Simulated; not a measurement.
# The NbSi2As4 monolayer between two gates, part 3 of 5

Wanted: Fermi level and gate voltage of the NbSi2As4 monolayer as it is charged.

Plane-wave DFT, PBE-D3(BJ), built-in PAW (the session's first sound run).

So far. Step 5 (Gated layer, added electrons -3×10¹³ per cm²): Against the uncharged case this takes -0.85 V.

## (6) Gated layer, added electrons 8×10¹³ per cm²

Contents of input.yaml:

```yaml
crystal:
  lattice:
    - [3.6248747103, 0.0, 0.0]
    - [-1.8124373551, 3.1392335846, 0.0]
    - [0.0, 0.0, 49.1883008772]
  atoms:
    - { symbol: As, position: [0.0, 0.0, 0.3984687344] }
    - { symbol: Si, position: [0.3333333333, 0.6666666667, 0.4208903251] }
    - { symbol: As, position: [0.3333333333, 0.6666666667, 0.4684851665] }
    - { symbol: Nb, position: [0.0, 0.0, 0.5] }
    - { symbol: As, position: [0.3333333333, 0.6666666667, 0.5315148335] }
    - { symbol: Si, position: [0.3333333333, 0.6666666667, 0.5791096749] }
    - { symbol: As, position: [0.0, 0.0, 0.6015312656] }
  periodic: [true, true, false]
  symmetry: { detect: true }
total_charge: -0.091034
kpoints:
  mp_grid: { grid: [36, 36, 1] }
  band_path:
    path: [[0, 0, 0], [0.5, 0, 0], [0.33333333, 0.33333333, 0], [0, 0, 0]]
    npoints: 16
hamiltonian:
  xc: pbe
  dispersion: d3bj
scf:
  occupations: { method: fermi_dirac, width: 0.05 }
  convergence: { dr2_threshold: 1.0e-10 }
output:
  forces: true
  eigenvalues: true
  write_potential: true
  write_density: true
  volumetric_format: npy
external_charges:
  - { charge: 0, barrier: 10, axis: 3, height: 32.088, sigma: 0.25 }
  - { charge: 0.045517, axis: 3, height: 33.588, sigma: 0.33 }
  - { charge: 0, barrier: 10, axis: 3, height: 17.1, sigma: 0.25 }
  - { charge: 0.045517, axis: 3, height: 15.6, sigma: 0.33 }
```

Run with:

```console
$ dft run input.yaml --threads 4 --pin off --max-ram 12288MiB --backend cpu --events-out ev --progress --plain --runs-dir out
```

Numbers of over 12 decimals in the logs are rounded to 6 here.

Output:

```text
[...]
Crystal: 7 atoms, lattice volume = 559.730 Å³
Basis set: ecut = 420 eV, 10773 PW (Γ), exchange–correlation on 50×50×720 points (8 copies of the dense FFT grid, shifted against one another)
Bands: 49, of which v1, the nominal top of the filled ones, is band 41 counted from 1 (40 counted from 0)
Symmetry: 6 space group operations
k-points: 127 of 1296 (time reversal used)
[...]
--- Band table (eV; the first three rows and the last of 127) ---
  k-point 0: bands = [... 37 lower, -3.1657, -2.7242, -2.7242, -2.2053, -0.1186, -0.0490, 0.3936, 0.3936, ... 4 higher]
  k-point 1: bands = [... 37 lower, -3.1873, -2.7432, -2.7398, -2.1951, -0.0282, 0.0313, 0.3701, 0.4180, ... 4 higher]
  k-point 2: bands = [... 37 lower, -3.2487, -2.7867, -2.7852, -2.1810, 0.1196, 0.1654, 0.3905, 0.4877, ... 4 higher]
  k-point 126: bands = [... 37 lower, -5.0305, -4.0531, -3.2117, -1.8058, -1.0110, -0.7496, -0.6171, 0.0291, ... 4 higher]
[key lines of the parts left out:]
SCF converged after 13 iterations
Free energy (F): -25252.340335 eV
Fermi energy:    -2.423267 eV
```

The job ended after 2.8 min (4 threads of Arm Neoverse V2, shared host; peak memory 2.5 GiB; 11 min of CPU time).

The electronic bands at the labelled points (eV, zero at the Fermi level):

```
  point  band 37  band 38  band 39  band 40  band 41  band 42  band 43  band 44
      Γ    -0.74    -0.74    -0.30    -0.30     0.22     2.30     2.37     2.82
halfway    -1.74    -1.24    -1.11    -0.92    -0.15     1.73     1.84     2.49
      M    -1.98    -1.80    -1.68    -0.64    -0.12     1.40     1.41     1.93
halfway    -2.26    -1.96    -1.42    -1.09     0.12     1.53     2.18     2.20
      K    -2.77    -2.61    -1.63    -0.79     0.62     1.41     1.67     1.81
halfway    -1.97    -1.51    -1.04    -1.00    -0.13     2.07     2.49     2.59
      Γ    -0.74    -0.74    -0.30    -0.30     0.22     2.30     2.37     2.82
```

Against the uncharged case this takes +2.24 V.

## (7) Gated layer, added electrons -8×10¹³ per cm²

input.yaml, as its differences from that of step 6:

```diff
@@ -15,3 +15,3 @@
   symmetry: { detect: true }
-total_charge: -0.091034
+total_charge: 0.091034
 kpoints:
@@ -35,4 +35,4 @@
   - { charge: 0, barrier: 10, axis: 3, height: 32.088, sigma: 0.25 }
-  - { charge: 0.045517, axis: 3, height: 33.588, sigma: 0.33 }
+  - { charge: -0.045517, axis: 3, height: 33.588, sigma: 0.33 }
   - { charge: 0, barrier: 10, axis: 3, height: 17.1, sigma: 0.25 }
-  - { charge: 0.045517, axis: 3, height: 15.6, sigma: 0.33 }
+  - { charge: -0.045517, axis: 3, height: 15.6, sigma: 0.33 }
```

Output:

```text
[...]
Crystal: 7 atoms, lattice volume = 559.730 Å³
Basis set: ecut = 420 eV, 10773 PW (Γ), exchange–correlation on 50×50×720 points (8 copies of the dense FFT grid, shifted against one another)
Bands: 49, of which v1, the nominal top of the filled ones, is band 40 counted from 1 (39 counted from 0)
Symmetry: 6 space group operations
k-points: 127 of 1296 (time reversal used)
[...]
--- Band table (eV; the first three rows and the last of 127) ---
  k-point 0: bands = [... 36 lower, -7.3595, -7.3595, -7.1223, -7.1223, -6.5462, -4.2871, -4.2253, -3.9554, ... 5 higher]
  k-point 1: bands = [... 36 lower, -7.4676, -7.3818, -7.1592, -7.1397, -6.5397, -4.1996, -4.1469, -3.9760, ... 5 higher]
  k-point 2: bands = [... 36 lower, -7.6840, -7.4455, -7.2244, -7.1900, -6.5352, -4.1344, -4.0513, -3.8744, ... 5 higher]
  k-point 126: bands = [... 36 lower, -9.6580, -9.2953, -8.1877, -7.4779, -6.2850, -5.3297, -5.2704, -4.8851, ... 5 higher]
[key lines of the parts left out:]
SCF converged after 13 iterations
Free energy (F): -25251.490063 eV
Fermi energy:    -6.944016 eV
```

Elapsed: 2.8 min, on 4 threads; peak memory 2.5 GiB.

Against the uncharged case this takes -2.28 V.

## (8) Gated layer, added electrons 15×10¹³ per cm²

input.yaml, as its differences from that of step 7:

```diff
@@ -15,3 +15,3 @@
   symmetry: { detect: true }
-total_charge: 0.091034
+total_charge: -0.17069
 kpoints:
@@ -30,2 +30,3 @@
   eigenvalues: true
+  dos: { projected: true, e_range: [-3, 3], de: 0.01 }
   write_potential: true
@@ -33,6 +34,7 @@
   volumetric_format: npy
+  elf: true
 external_charges:
   - { charge: 0, barrier: 10, axis: 3, height: 32.088, sigma: 0.25 }
-  - { charge: -0.045517, axis: 3, height: 33.588, sigma: 0.33 }
+  - { charge: 0.085345, axis: 3, height: 33.588, sigma: 0.33 }
   - { charge: 0, barrier: 10, axis: 3, height: 17.1, sigma: 0.25 }
-  - { charge: -0.045517, axis: 3, height: 15.6, sigma: 0.33 }
+  - { charge: 0.085345, axis: 3, height: 15.6, sigma: 0.33 }
```

Output:

```text
[...]
Crystal: 7 atoms, lattice volume = 559.730 Å³
Basis set: ecut = 420 eV, 10773 PW (Γ), exchange–correlation on 50×50×720 points (8 copies of the dense FFT grid, shifted against one another)
Bands: 49, of which v1, the nominal top of the filled ones, is band 41 counted from 1 (40 counted from 0)
Symmetry: 6 space group operations
k-points: 127 of 1296 (time reversal used)
[...]
--- Band table (eV; the first three rows and the last of 127) ---
  k-point 0: bands = [... 37 lower, -1.3798, -0.8356, -0.8356, -0.3640, 1.6533, 1.7277, 2.2354, 2.2354, ... 4 higher]
  k-point 1: bands = [... 37 lower, -1.4010, -0.8517, -0.8509, -0.3520, 1.7441, 1.8080, 2.2110, 2.2605, ... 4 higher]
  k-point 2: bands = [... 37 lower, -1.4607, -0.8954, -0.8927, -0.3332, 1.9094, 1.9508, 2.2133, 2.3087, ... 4 higher]
  k-point 126: bands = [... 37 lower, -3.2296, -2.2899, -1.3882, 0.0931, 0.8186, 1.1706, 1.1914, 1.8506, ... 4 higher]
[key lines of the parts left out:]
SCF converged after 13 iterations
Free energy (F): -25252.472069 eV
Fermi energy:    -0.504190 eV
```

It took 2.8 min on 4 threads; peak memory 2.5 GiB.

Running mean over a fixed 2.6 Å (it still follows the layers) of the planar mean; beyond a gate it holds the 10 eV model barrier. The electron's electrostatic potential energy less the Fermi level by z:

```
z (Å)  electron's electrostatic potential energy less the Fermi level (eV)
    4                                                                 10.5
    6                                                                 10.5
    8                                                                 10.5
   10                                                                 10.5
   12                                                                 10.5
   14                                                                 10.5
   16                                                                 10.4
   18                                                                 3.32
   20                                                                -5.45
   22                                                                -1.81
   24                                                                -7.25
   26                                                                -3.66
   28                                                                -4.23
   30                                                                -2.17
   32                                                                 7.07
   34                                                                 10.7
   36                                                                 10.5
   38                                                                 10.5
   40                                                                 10.5
   42                                                                 10.5
   44                                                                 10.5
```

Against the uncharged case this takes +4.16 V.

## (9) Gated layer, added electrons -15×10¹³ per cm²

input.yaml, as its differences from that of step 8:

```diff
@@ -15,3 +15,3 @@
   symmetry: { detect: true }
-total_charge: -0.17069
+total_charge: 0.17069
 kpoints:
@@ -37,4 +37,4 @@
   - { charge: 0, barrier: 10, axis: 3, height: 32.088, sigma: 0.25 }
-  - { charge: 0.085345, axis: 3, height: 33.588, sigma: 0.33 }
+  - { charge: -0.085345, axis: 3, height: 33.588, sigma: 0.33 }
   - { charge: 0, barrier: 10, axis: 3, height: 17.1, sigma: 0.25 }
-  - { charge: 0.085345, axis: 3, height: 15.6, sigma: 0.33 }
+  - { charge: -0.085345, axis: 3, height: 15.6, sigma: 0.33 }
```

Output:

```text
[...]
Crystal: 7 atoms, lattice volume = 559.730 Å³
Basis set: ecut = 420 eV, 10773 PW (Γ), exchange–correlation on 50×50×720 points (8 copies of the dense FFT grid, shifted against one another)
Bands: 49, of which v1, the nominal top of the filled ones, is band 40 counted from 1 (39 counted from 0)
Symmetry: 6 space group operations
k-points: 127 of 1296 (time reversal used)
[...]
--- Band table (eV; the first three rows and the last of 127) ---
  k-point 0: bands = [... 36 lower, -9.2367, -9.2367, -9.0596, -9.0596, -8.4895, -6.1553, -6.0957, -5.9086, ... 5 higher]
  k-point 1: bands = [... 36 lower, -9.3445, -9.2591, -9.1093, -9.0782, -8.4845, -6.0713, -6.0192, -5.9259, ... 5 higher]
  k-point 2: bands = [... 36 lower, -9.6201, -9.3234, -9.1943, -9.1317, -8.4838, -6.0632, -5.9510, -5.8223, ... 5 higher]
  k-point 126: bands = [... 36 lower, -11.6538, -11.2168, -10.0352, -9.3760, -8.2906, -7.2914, -7.2674, -6.8007, ... 5 higher]
[key lines of the parts left out:]
SCF converged after 13 iterations
Free energy (F): -25250.871999 eV
Fermi energy:    -8.964864 eV
```

The job ended after 3 min (4 threads; peak memory 2.5 GiB; 12 min of CPU time).

The density of states has structure finer than the step of the table below, so its rows give means over 0.2 eV, whole bins alone (the curve runs from -3 to 1.99 eV). Peaks (eV: height): -2.73: 6.00, -2.08: 7.86, -1.75: 7.86, -1.44: 8.42, -1.12: 14.4, -0.98: 11.2, -0.07: 6.61.

Table of density of states by energy, zero at the Fermi level; means over each step:

```
energy (eV)  density of states (states/eV a cell)
       -2.8                                  4.51
       -2.6                                  3.34
       -2.4                                  3.96
       -2.2                                  4.47
       -2.0                                  5.80
       -1.8                                  6.40
       -1.6                                  6.07
       -1.4                                  4.65
       -1.2                                  6.32
       -1.0                                  8.91
       -0.8                                  5.80
       -0.6                                  4.31
       -0.4                                  2.35
       -0.2                                  2.56
        0.0                                  3.92
        0.2                                  2.00
        0.4                                  1.59
        0.6                                 0.453
        0.8                                     0
        1.0                                     0
        1.2                                     0
        1.4                                     0
        1.6                                  1.51
        1.8                                  1.99
```

Against the uncharged case this takes -4.30 V.

## (10) The series together

This step: plane-wave DFT, PBE-D3(BJ), built-in PAW; charging by gates.

The potential behind each gate is read from every run and counted from the uncharged case.

Voltage on the gate against the layer's Fermi level, from the uncharged case, mean of the two gates. Gate voltage against added electrons:

```
added electrons (10¹³ per cm²)  gate voltage (V)
                         -15.0             -4.30
                          -8.0             -2.28
                          -3.0            -0.851
                           0.0                 0
                           3.0             0.845
                           8.0              2.24
                          15.0              4.16
```

Charge step over voltage step between neighbouring densities. Table of total capacitance by added electrons:

```
added electrons (10¹³ per cm²)  total capacitance (µF/cm²)
                        -11.50                        5.55
                         -5.50                        5.60
                         -1.50                        5.65
                          1.50                        5.69
                          5.50                        5.74
                         11.50                        5.84
```

By hand: 10¹³ electrons per cm² are 0.001 e/Å², which by Gauss's law end a field of 0.181 V/Å. At 15×10¹³ holes per cm², shared by two gates, the field towards a gate is 1.357 V/Å, which over the 4 Å from the outer atoms would drop 5.43 V; the run needs 4.30 V.

[end of part 3 of 5]

[Logs are printed without paths, hosts, clocks, repeated set-up lines and the standing remarks that a program may print on its own settings, such as how far it seeks lower states.]

[Hosts, paths, dates, database ids (printed as entryN), source tags and the programs' standing remarks are cut or masked in the printed files.]

[Maps of the electrostatic potential energy from the program leave out the sawtooth potential of an applied field or a dipole correction, so their vacuum need not be flat; planar profiles and work functions include it.]

[The density of states shown here was stored with 400 of the rows of the run's finer table, so its peaks can read low, often by over a quarter, or be missed, and its means over a window can be off by a tenth or more.]
